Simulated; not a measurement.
# Stack of 2H-CrTe2 under F-SiSi-F chair, unshifted in a perpendicular field, part 4 of 4

Wanted: the out-of-plane response of the stack of 2H-CrTe2 under F-SiSi-F chair, unshifted. A positive field points along +c.

Plane-wave DFT, PBE-D3(BJ), built-in PAW (the session's first sound run).

So far. Step 12 (Response, atoms relaxed): The induced dipole is that of a conductor 11.11 Å thick. Step 13 (With spin-orbit coupling, k-mesh 12×12×1): The gap is 0.18 eV, with the valence edge 6.12 eV and the conduction edge 5.94 eV under the upper vacuum level.

**14. With spin-orbit coupling, k-mesh 12×12×1, field 0.1 V/Å**

Level of this step: plane-wave DFT, PBE, fully relativistic PAW with spin-orbit coupling.

The same in a field along the normal.

The input, input.yaml:

```yaml
crystal:
  lattice:
    - [3.6666396229, 0.0, 0.0]
    - [-1.8333198115, 3.17540306, 0.0]
    - [0.0, 0.0, 28.0513468454]
  atoms:
    - { symbol: Te, position: [0.3333333333, 0.6666666667, 0.3208402095] }
    - { symbol: Cr, position: [0.0, 0.0, 0.379528974] }
    - { symbol: Te, position: [0.3333333333, 0.6666666667, 0.4377482035] }
    - { symbol: F, position: [0.6666666667, 0.3333333333, 0.5340740716] }
    - { symbol: Si, position: [0.6666666667, 0.3333333333, 0.5922757722] }
    - { symbol: Si, position: [0.3333333333, 0.6666666667, 0.6214164478] }
    - { symbol: F, position: [0.3333333333, 0.6666666667, 0.6791597905] }
kpoints:
  mp_grid: { grid: [12, 12, 1] }
  band_path: { path: [[0, 0, 0], [0.12, 0, 0]], npoints: 24 }
hamiltonian:
  xc: pbe
  pseudopotentials: { kind: paw_fr }
magnetization:
  noncollinear: true
  spin_orbit: true
scf:
  occupations: { method: fermi_dirac, width: 0.05 }
  convergence: { dr2_threshold: 1.0e-09 }
efield:
  axis: 3
  dipole_correction: true
  ramp_position: 0.9383
  ramp_width: 0.0945
  amplitude: 0.1
output:
  write_potential: true
  write_density: true
  volumetric_format: npy
```

Command:

```console
dft run input.yaml --threads 4 --pin off --max-ram 6144MiB --backend cpu --events-out ev --progress --plain --runs-dir out
```

Numbers of over 12 decimals in the logs are rounded to 6 here.

Output:

```text
[...]
Crystal: 7 atoms, lattice volume = 326.603 Å³
Basis set: ecut = 420 eV, 6345 PW (Γ)
Bands: 82, of which v1, the nominal top of the filled ones, is band 68 counted from 1 (67 counted from 0)
Symmetry: 6 space group operations + 6 with time reversal
[...]
k-points: 19 of 144 (time reversal used)
[...]
k-point 0: bands = [... 64 lower, 0.1848, 0.1848, 0.2211, 0.2211, 0.3867, 0.3867, 2.3958, 2.3958, ... 10 higher]
  k-point 1: bands = [... 64 lower, 0.0289, 0.0290, 0.1467, 0.1560, 0.5089, 0.5433, 2.1292, 2.1628, ... 10 higher]
  k-point 2: bands = [... 64 lower, -0.3484, -0.3481, 0.0651, 0.0781, 0.7115, 0.7431, 1.5649, 1.5912, ... 10 higher]
  k-point 18: bands = [... 64 lower, -0.7786, -0.7699, 0.0126, 0.1093, 0.4489, 0.4586, 1.2858, 1.3511, ... 10 higher]
[key lines of the parts left out:]
SCF converged after 15 iterations
Magnetization: |M| = 0.0000 μB,  M = (+0.0000, +0.0000, +0.0000) μB
Free energy (F): -20232.533842 eV
Fermi energy:    0.318775 eV
Dipole field:    D = -0.003300 V/Å  (p = -0.005956 e·Å, saw-weighted, corrected)
```

The job ended after 73 s (4 threads of Intel Xeon Platinum 8375C at 2.90GHz (Ice Lake), shared host; peak memory 2.7 GiB).

Numbers from this step:

- energy at zero smearing: -20232.5320 eV
- dipole along the normal: -0.005956 e·Å
- gap along the path: 0.1656 eV
- smallest direct gap along the path: 0.1656 eV
- gap, the smaller of path and mesh: 0.1656 eV

The dipole is -0.00596 e·Å, and the gap 0.166 eV.

**15. Spin splitting near the zone centre**

This step: plane-wave DFT, PBE, fully relativistic PAW with spin-orbit coupling; spin splitting near the zone centre.

Levels that meet at the zone centre are followed outwards; a split that grows in proportion to k gives the Rashba parameter as ΔE/2k.

This step gave:

- largest split over 2k that stays linear in k: 0.2426 eV Å

Groups of levels that meet at the zone centre and whose split, tested at two k, grows in proportion to k or stays under 1 meV; groups that fail this test are left out. Spin splitting, by row:

```csv
level at the first point (eV from the Fermi level),states,split at k = 0.030 1/A (eV),split over 2k (eV Å)
-1.599,2,0,0
-0.8431,2,0,0
-0.0977,2,2.00e-4,0
0.0679,2,0.0082,0.1381
2.077,2,0.0056,0.09434
2.164,2,0.0144,0.2426
```

**16. The same run with other settings**

This step: plane-wave DFT, PBE-D3(BJ), built-in PAW.

A run with a changed input: it repeats the earlier run at 0.03 V/Å with scf.occupations.method from fermi_dirac to gaussian, scf.occupations.width from 0.05 to 0.005 and basis.ecutrho_ratio to 12.

input.yaml, the sections that differ from step 14:

```yaml
kpoints:
  mp_grid: { grid: [18, 18, 1] }
  band_path:
    path: [[0, 0, 0], [0.5, 0, 0], [0.33333333, 0.33333333, 0], [0, 0, 0]]
    npoints: 16
hamiltonian:
  xc: pbe
  dispersion: d3bj
scf:
  occupations: { method: gaussian, width: 0.005 }
  convergence: { dr2_threshold: 1.0e-10 }
efield:
  axis: 3
  dipole_correction: true
  ramp_position: 0.97
  ramp_width: 0.06
  amplitude: 0.03
basis:
  ecutrho_ratio: 12
# crystal, output: as in step 14
# magnetization: removed
```

Output:

```text
[...]
Crystal: 7 atoms, lattice volume = 326.603 Å³
Basis set: ecut = 420 eV, 6345 PW (Γ)
Bands: 41, of which v1, the nominal top of the filled ones, is band 34 counted from 1 (33 counted from 0)
Symmetry: 6 space group operations
[...]
k-points: 37 of 324 (time reversal used)
[...]
SCF iter   1: F=—  HF=-20232.738340 eV  |F-HF|=—  |Δ(HF+E_count)|=         —  Δρ=9.90e-2  dr2=7.08e1  ethr=3.10e-3  p=0.023 e·Å  D=1.26e-2 V/Å  ΔV_dip=-0.35 eV  dr2_dipole=1.17e1  V_vac-E_F(+/−)=5.17/4.74 eV  ⟨swp⟩=10.2  Hψ=7537  notcnv=0
[...]
SCF iter  16: F=-20228.735038 eV  HF=-20228.735038 eV  |F-HF|=2.91e-11  |Δ(HF+E_count)|=  4.00e-11  Δρ=7.35e-8  dr2=3.36e-11  ethr=1.00e-12  p=-0.053 e·Å  D=-2.95e-2 V/Å  ΔV_dip=0.83 eV  dr2_dipole=4.25e-12  V_vac-E_F(+/−)=6.27/4.67 eV  ⟨swp⟩=13.1  Hψ=4958  notcnv=0
SCF 1 converged in 16 iterations: F = -20228.735038 eV  dr2 = 3.36e-11
[...]
SCF converged after 16 iterations
Free energy (F): -20228.735038 eV
[...]
Internal energy: -20228.735038 eV  (E = F + TS)
E sigma→0 (E₀):  -20228.735038 eV
Fermi energy:    0.274028 eV
Dipole field:    D = -0.029474 V/Å  (p = -0.053199 e·Å, saw-weighted, corrected)
Work function:   not extracted (applied field tilts the vacuum); planar V_es + V_field profile in the machine report
[...]
--- Band table (eV; the first three rows and the last of 37) ---
  k-point 0: bands = [... 30 lower, -0.6147, 0.0373, 0.1755, 0.1755, 0.3725, 2.6986, 2.6986, 2.7441, ... 3 higher]
  k-point 1: bands = [... 30 lower, -0.5249, -0.2147, 0.0937, 0.1422, 0.4537, 2.4836, 2.5537, 2.6178, ... 3 higher]
  k-point 2: bands = [... 30 lower, -0.7592, -0.3977, -0.1139, 0.1273, 0.5578, 2.0337, 2.1502, 2.3857, ... 3 higher]
  k-point 36: bands = [... 30 lower, -2.6770, -2.6074, -0.7703, 0.0489, 0.4476, 1.3145, 1.6503, 2.9370, ... 3 higher]
```

It took 22 s on 4 threads; peak memory 1.5 GiB.

Numbers from this step:

```yaml
gap_on_the_k_mesh: 0.1970 eV
dipole_along_the_normal: -0.05320 e·Å
gap_along_the_path: 0.1970 eV
smallest_direct_gap_along_the_path: 0.1970 eV
gap_the_smaller_of_path_and_mesh: 0.1970 eV
```

Electronic bands along the path, in eV, zero at the Fermi level of the run, which the smearing sets inside the gap:

```csv
point,band 31,band 32,band 33,band 34,band 35,band 36,band 37,band 38
Γ,-0.89,-0.24,-0.10,-0.10,0.10,2.42,2.42,2.47
halfway,-1.37,-1.04,-0.76,-0.43,0.73,0.99,1.29,1.54
M,-1.59,-1.02,-0.95,-0.59,0.43,0.53,1.41,2.44
halfway,-2.39,-2.34,-0.98,-0.37,0.33,0.79,1.73,2.54
K,-2.95,-2.88,-1.04,-0.23,0.17,1.04,1.38,2.66
halfway,-1.85,-1.68,-0.62,-0.48,0.81,0.89,1.10,1.48
Γ,-0.89,-0.24,-0.10,-0.10,0.10,2.42,2.42,2.47
```

```csv
quantity,this run,earlier run,difference
dipole along the normal (e·Å),-0.05320,-0.05339,1.9e-4
gap along the path (eV),0.1970,0.1987,-0.0017
smallest direct gap along the path (eV),0.1970,0.1987,-0.0017
```

Nothing in the table moves by 0.01 in its unit (for the dipole 0.5 % and 5e-5 e·Å).

**17. The same run with other settings**

This step: plane-wave DFT, PBE-D3(BJ), built-in PAW, but for the change named below.

An input spoilt on purpose, to show how the run answers: it repeats the earlier run at 0.03 V/Å with magnetization.spin_polarized to many, and scf.max_iter set to 75.

input.yaml, as its differences from that of step 16:

```diff
@@ -22,4 +22,5 @@
 scf:
-  occupations: { method: gaussian, width: 0.005 }
+  occupations: { method: fermi_dirac, width: 0.05 }
   convergence: { dr2_threshold: 1.0e-10 }
+  max_iter: 75
 efield:
@@ -34,3 +35,3 @@
   volumetric_format: npy
-basis:
-  ecutrho_ratio: 12
+magnetization:
+  spin_polarized: many
```

Output:

```text
Error: YAML parse error: error: line 37 column 19: invalid boolean (strict mode expects true/false)
  --> <input>:37:19
   |
35 |   volumetric_format: npy
36 | magnetization:
37 |   spin_polarized: many
   |                   ^ invalid boolean (strict mode expects true/false)
```

Run time: 0.02 s. Hardware: 4 threads; peak memory 0.031 GiB.

The program refused the input before any cycle.

The program's message: “Error: YAML parse error: error: line 37 column 19: invalid boolean (strict mode expects true/false)”

The fault put into the input: a value of the wrong type.

**18. Results**

```yaml
gap_without_field: 0.204 eV
ionisation_energy_upper_face: 6.14 eV
electron_affinity_upper_face: 5.94 eV
step_between_the_vacuum_levels: 1.16 eV
equivalent_conductor_thickness_atoms_held: 11.0 Å
equivalent_conductor_thickness_atoms_relaxed: 11.1 Å
largest_split_over_2k_that_stays_linear_in_k_at_0p1_v_a: 0.243 eV Å
```

What this shows: The induced dipole equals that of a perfect conductor 10.96 Å thick, while the outer atoms lie 10.05 Å apart; an out-of-plane ε follows only once a thickness t is chosen, by 1 − 1/ε = 10.96 Å / t. The two faces differ: the vacuum level above lies 1.16 eV higher than the one below. The gap goes from 0.20 eV to 0.22 eV at -0.25 V/Å. Letting the atoms follow the field adds 0.15 Å to the equivalent conductor thickness: the ionic part of the response. Semilocal functionals give gaps that are too small, and excitons are not included. The main runs have no spin polarisation; a magnetic state could lie lower and would change these results. The field series itself is without spin-orbit coupling.

[Logs are printed without paths, hosts, clocks, repeated set-up lines and the standing remarks that a program may print on its own settings, such as how far it seeks lower states.]

[Hosts, paths, dates, database ids (printed as entryN), source tags and the programs' standing remarks are cut or masked in the printed files.]

[Maps of the electrostatic potential energy from the program leave out the sawtooth potential of an applied field or a dipole correction, so their vacuum need not be flat; planar profiles and work functions include it.]
